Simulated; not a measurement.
# Calculated records

```
! title: WGe2N4 bilayer (AB) in a perpendicular field
! method: plane-wave DFT, PBE-D3(BJ), built-in PAW (and 4 further levels or steps)
! program: unnamed code
! settings of one run: cutoff 420 eV, 18×18×1 k-mesh, Fermi-Dirac occupations, smearing width 0.05 eV, 2 layers, stack WGe2N4 bilayer (AB), PAW set soft 2
! cost: 10 runs, 5.7 min in all on 8 threads of INTEL XEON PLATINUM 8581C at 2.10GHz (Emerald Rapids), shared host (the runs of this entry)
! notes: The program’s warnings: xc potential rough in thin density. Semilocal functionals give gaps that are too small, and excitons are not included. The field series itself is without spin-orbit coupling. The outer anions sit over the metal atoms, one of several polytypes of such layers and not the lowest for every compound.
! gap without field: 1.44 eV
! ionisation energy, upper face: 5.31 eV
! electron affinity, upper face: 3.87 eV
! step between the vacuum levels: -0.108 eV
! equivalent conductor thickness, atoms held: 16.6 Å
! largest split over 2k that stays linear in k at 0 V/Å: 0.174 eV Å
! largest split over 2k that stays linear in k at -0.2 V/Å: 0.182 eV Å
CELL_PARAMETERS angstrom
2.99746 0.00000 0.00000
-1.49873 2.59588 0.00000
0.00000 0.00000 35.74487
ATOMIC_POSITIONS crystal
N 0.00000 0.00000 0.25178
Ge 0.33333 0.66667 0.26958
N 0.33333 0.66667 0.32210
W 0.00000 0.00000 0.35630
N 0.33333 0.66667 0.39050
Ge 0.33333 0.66667 0.44297
N 0.00000 0.00000 0.46057
N 0.33333 0.66667 0.53939
Ge 0.66667 0.33333 0.55703
N 0.66667 0.33333 0.60951
W 0.33333 0.66667 0.64370
N 0.66667 0.33333 0.67790
Ge 0.66667 0.33333 0.73042
N 0.33333 0.66667 0.74822
```

[Logs are printed without paths, hosts, clocks, repeated set-up lines and the standing remarks that a program may print on its own settings, such as how far it seeks lower states.]

[Hosts, paths, dates, database ids (printed as entryN), source tags and the programs' standing remarks are cut or masked in the printed files.]

[Maps of the electrostatic potential energy from the program leave out the sawtooth potential of an applied field or a dipole correction, so their vacuum need not be flat; planar profiles and work functions include it.]
